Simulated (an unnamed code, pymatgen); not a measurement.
## Powder patterns of CsV4 with pymatgen

Wanted: positions, intensities and indices of the lines of CsV4. A made-up structure: cell and coordinates come from a PBEsol relaxation of a made-up starting structure.

Library: pymatgen 2026.9.24; kinematic powder X-ray diffraction, neutral independent atoms without anomalous dispersion, Lorentz-polarisation factor of an unpolarised beam without monochromator. For the neutron runs: kinematic powder neutron diffraction, constant wavelength, bound coherent scattering lengths of natural elements, Lorentz factor 1/(sin² θ cos θ), nuclear scattering alone.

## Run 1: Mo Kα1 X-rays, λ = 0.7093 Å

sample.cif:

```cif
data_sample
_cell_length_a 3.59342
_cell_length_b 3.59342
_cell_length_c 17.05779
_cell_angle_alpha 90.0000
_cell_angle_beta 90.0000
_cell_angle_gamma 90.0000
_space_group_name_H-M_alt 'I4/mmm'
_space_group_IT_number 139
loop_
_space_group_symop_operation_xyz
  'x,y,z'
  '-x,-y,-z'
  '-y,x,z'
  'y,-x,-z'
  '-x,-y,z'
  'x,y,-z'
  'y,-x,z'
  '-y,x,-z'
  'x,-y,-z'
  '-x,y,z'
  '-y,-x,-z'
  'y,x,z'
  '-x,y,-z'
  'x,-y,z'
  'y,x,-z'
  '-y,-x,z'
  'x+1/2,y+1/2,z+1/2'
  '-x+1/2,-y+1/2,-z+1/2'
  '-y+1/2,x+1/2,z+1/2'
  'y+1/2,-x+1/2,-z+1/2'
  '-x+1/2,-y+1/2,z+1/2'
  'x+1/2,y+1/2,-z+1/2'
  'y+1/2,-x+1/2,z+1/2'
  '-y+1/2,x+1/2,-z+1/2'
  'x+1/2,-y+1/2,-z+1/2'
  '-x+1/2,y+1/2,z+1/2'
  '-y+1/2,-x+1/2,-z+1/2'
  'y+1/2,x+1/2,z+1/2'
  '-x+1/2,y+1/2,-z+1/2'
  'x+1/2,-y+1/2,z+1/2'
  'y+1/2,x+1/2,-z+1/2'
  '-y+1/2,-x+1/2,z+1/2'
loop_
_atom_site_label
_atom_site_type_symbol
_atom_site_fract_x
_atom_site_fract_y
_atom_site_fract_z
_atom_site_occupancy
  Cs1 Cs 0.000000 0.000000 0.000000 1
  V1 V 0.500000 0.000000 0.250000 1
  V2 V 0.500000 0.500000 0.15206 1
```

run.py:

```python
from pymatgen.analysis.diffraction.xrd import XRDCalculator
from pymatgen.core import Structure

s = Structure.from_file("sample.cif")
print(s.composition.formula, "|", len(s), "sites | density %.3f g/cm^3" % s.density)
calc = XRDCalculator(wavelength="MoKa1", debye_waller_factors={"Cs": 0.69, "V": 0.9})
pat = calc.get_pattern(s, two_theta_range=(0, 30))
from math import pi
print("  2theta        Q        d        I  hkl")
for tt, d, i, hkls in zip(pat.x, pat.d_hkls, pat.y, pat.hkls):
    if i >= 1:
        print(f"{tt:8.3f} {2 * pi / d:8.4f} {d:8.4f} {i:8.2f}  " + " ".join("(" + " ".join(map(str, h["hkl"])) + ")x%d" % h["multiplicity"] for h in hkls))
```

```console
$ python run.py
```

```text
Cs2 V8 | 10 sites | density 5.076 g/cm^3
  2theta        Q        d        I  hkl
   9.541   1.4734   4.2644    26.24  (0 0 4)x2
  11.577   1.7869   3.5162    14.07  (1 0 1)x8
  13.409   2.0684   3.0376   100.00  (1 0 3)x8
  14.332   2.2101   2.8430     5.35  (0 0 6)x2
  16.046   2.4728   2.5409    10.06  (1 1 0)x4
  16.483   2.5396   2.4741    16.86  (1 0 5)x8
  16.748   2.5802   2.4352    40.84  (1 1 2)x8
  18.701   2.8785   2.1828     1.59  (1 1 4)x8
  19.149   2.9468   2.1322    11.18  (0 0 8)x2
  21.579   3.3165   1.8945    48.42  (1 1 6)x8
  22.769   3.4971   1.7967    22.28  (2 0 0)x4
  24.427   3.7480   1.6764    13.09  (1 0 9)x8
  24.736   3.7948   1.6558     7.63  (2 0 4)x8
  25.081   3.8468   1.6333     1.01  (1 1 8)x8
  25.614   3.9271   1.5999     3.50  (2 1 1)x16
  26.516   4.0630   1.5464    25.80  (2 1 3)x16
  27.007   4.1369   1.5188     3.44  (2 0 6)x8
  28.239   4.3219   1.4538     6.76  (2 1 5)x16
  28.847   4.4130   1.4238     6.07  (1 0 11)x8
  28.895   4.4202   1.4215     3.47  (0 0 12)x2
  29.004   4.4365   1.4162     3.43  (1 1 10)x8
  29.917   4.5731   1.3740    10.28  (2 0 8)x8
```

Run time: 1.4 s on 4 threads of Arm Neoverse V1 (shared host), peak memory 0.18 GiB.

22 lines are printed; the strongest is 103 at 13.41° (d = 3.038 Å).

## Run 2: neutrons of λ = 1.5402 Å

Contents of run.py:

```python
from pymatgen.analysis.diffraction.neutron import NDCalculator
from pymatgen.core import Structure

s = Structure.from_file("sample.cif")
print(s.composition.formula, "|", len(s), "sites | density %.3f g/cm^3" % s.density)
calc = NDCalculator(wavelength=1.5402, debye_waller_factors={"Cs": 0.66, "V": 0.84})
pat = calc.get_pattern(s, two_theta_range=(10, 85))
rows = sorted(zip(pat.y, pat.x, pat.d_hkls, pat.hkls), key=lambda r: -r[0])[:25]
print("the strongest lines\n     I   2theta       d  hkl")
for i, tt, d, hkls in rows:
    print("%6.1f %8.3f %7.4f  " % (i, tt, d) + " ".join("(" + " ".join(map(str, h["hkl"])) + ")x%d" % h["multiplicity"] for h in hkls))
```

```console
$ python run.py
```

```text
Cs2 V8 | 10 sites | density 5.076 g/cm^3
the strongest lines
     I   2theta       d  hkl
 100.0   10.361  8.5289  (0 0 2)x2
  56.2   25.302  3.5162  (1 0 1)x8
  28.9   41.317  2.1828  (1 1 4)x8
  26.8   29.372  3.0376  (1 0 3)x8
  24.2   36.270  2.4741  (1 0 5)x8
  23.3   57.545  1.5999  (2 1 1)x16
  20.1   44.895  2.0168  (1 0 7)x8
  18.9   36.872  2.4352  (1 1 2)x8
  18.1   70.064  1.3416  (2 1 7)x16
  16.9   51.956  1.7581  (2 0 2)x8
  16.9   63.972  1.4538  (2 1 5)x16
  16.6   20.808  4.2644  (0 0 4)x2
  14.1   59.733  1.5464  (2 1 3)x16
  12.8   56.262  1.6333  (1 1 8)x8
  12.5   35.285  2.5409  (1 1 0)x4
  10.1   55.434  1.6558  (2 0 4)x8
  10.0   77.001  1.2371  (2 0 10)x8
   9.9   77.847  1.2257  (2 1 9)x16
   9.4   60.934  1.5188  (2 0 6)x8
   9.0   54.693  1.6764  (1 0 9)x8
   8.8   75.591  1.2566  (2 2 2)x8
   8.2   31.433  2.8430  (0 0 6)x2
   7.9   65.880  1.4162  (1 1 10)x8
   7.9   77.336  1.2325  (1 0 13)x8
   7.7   47.969  1.8945  (1 1 6)x8
```

It took 1.3 s on 4 threads of Arm Neoverse V1 (shared host), peak memory 0.18 GiB.

25 lines are printed; the strongest is 002 at 10.36° (d = 8.529 Å).

## Run 3

Contents of run.py:

```python
from pymatgen.analysis.diffraction.xrd import XRDCalculator
from pymatgen.core import Lattice, Structure

s = Structure.from_spacegroup(
    "I4/mmm", Lattice.tetragonal(3.59342, 17.05779),
    ["Cs", "V", "V"],
    [[0, 0, 0],
     [0.5, 0, 0.25],
     [0.5, 0.5, 0.15206]], tol=1e-3)
print(s.composition.formula, "|", len(s), "sites | density %.3f g/cm^3" % s.density)
calc = XRDCalculator(wavelength="CuKa1", debye_waller_factors={"Cs": -2.0, "V": -2.0})
pat = calc.get_pattern(s, two_theta_range=(5, 80))
print("2theta      d       I   hkl x multiplicity")
for tt, d, i, hkls in zip(pat.x, pat.d_hkls, pat.y, pat.hkls):
    if i >= 0.1:
        print("%7.3f %7.4f %7.2f  " % (tt, d, i) + " ".join("(" + " ".join(map(str, h["hkl"])) + ")x%d" % h["multiplicity"] for h in hkls))
```

```console
$ python run.py
```

```text
Cs2 V8 | 10 sites | density 5.076 g/cm^3
2theta      d       I   hkl x multiplicity
 10.363  8.5289    0.88  (0 0 2)x2
 20.813  4.2644   25.23  (0 0 4)x2
 25.308  3.5162   13.64  (1 0 1)x8
 29.379  3.0376  100.00  (1 0 3)x8
 31.441  2.8430    5.37  (0 0 6)x2
 35.294  2.5409   10.33  (1 1 0)x4
 36.279  2.4741   17.41  (1 0 5)x8
 36.881  2.4352   42.62  (1 1 2)x8
 41.327  2.1828    1.85  (1 1 4)x8
 42.355  2.1322   12.17  (0 0 8)x2
 44.906  2.0168    1.03  (1 0 7)x8
 47.981  1.8945   55.44  (1 1 6)x8
 50.772  1.7967   26.21  (2 0 0)x4
 53.689  1.7058    0.41  (0 0 10)x2
 54.707  1.6764   15.91  (1 0 9)x8
 55.448  1.6558    9.28  (2 0 4)x8
 56.276  1.6333    1.17  (1 1 8)x8
 57.559  1.5999    4.20  (2 1 1)x16
 59.748  1.5464   33.39  (2 1 3)x16
 60.949  1.5188    4.42  (2 0 6)x8
 63.989  1.4538    9.07  (2 1 5)x16
 65.504  1.4238    8.44  (1 0 11)x8
 65.624  1.4215    4.91  (0 0 12)x2
 65.898  1.4162    4.75  (1 1 10)x8
 68.199  1.3740   15.10  (2 0 8)x8
 70.083  1.3416    1.03  (2 1 7)x16
 74.645  1.2705   10.66  (2 2 0)x4
 76.766  1.2406    1.37  (1 1 12)x8
 77.022  1.2371    0.51  (2 0 10)x8
 77.358  1.2325    0.35  (1 0 13)x8
 77.868  1.2257   15.02  (2 1 9)x16
 78.425  1.2184    0.53  (0 0 14)x2
[... 1 lines left out ...]
```

Time and hardware: 1.3 s on 4 threads of Arm Neoverse V1, with other jobs on the host, peak memory 0.19 GiB.

What went wrong?

The fault: negative Debye-Waller factor. A negative B lifts high-angle lines and has no physical meaning; in a refinement it flags absorption or a wrong atom type. This output isn't the pattern of the compound under the conditions meant.

**Reading.** The cell of run 1 is tetragonal, I4/mmm. All indices obey h+k+l=2n, so the lattice is body-centred (I). The space group sets no further condition on zones or rows. Absences alone leave I4, I-4, I4/m, I422, I4mm, I-4m2, I-42m and I4/mmm; intensities must choose among them.

[Logs are printed without paths, hosts, clocks, repeated set-up lines and the standing remarks that a program may print on its own settings, such as how far it seeks lower states.]

[A formula made up here can match a known compound.]
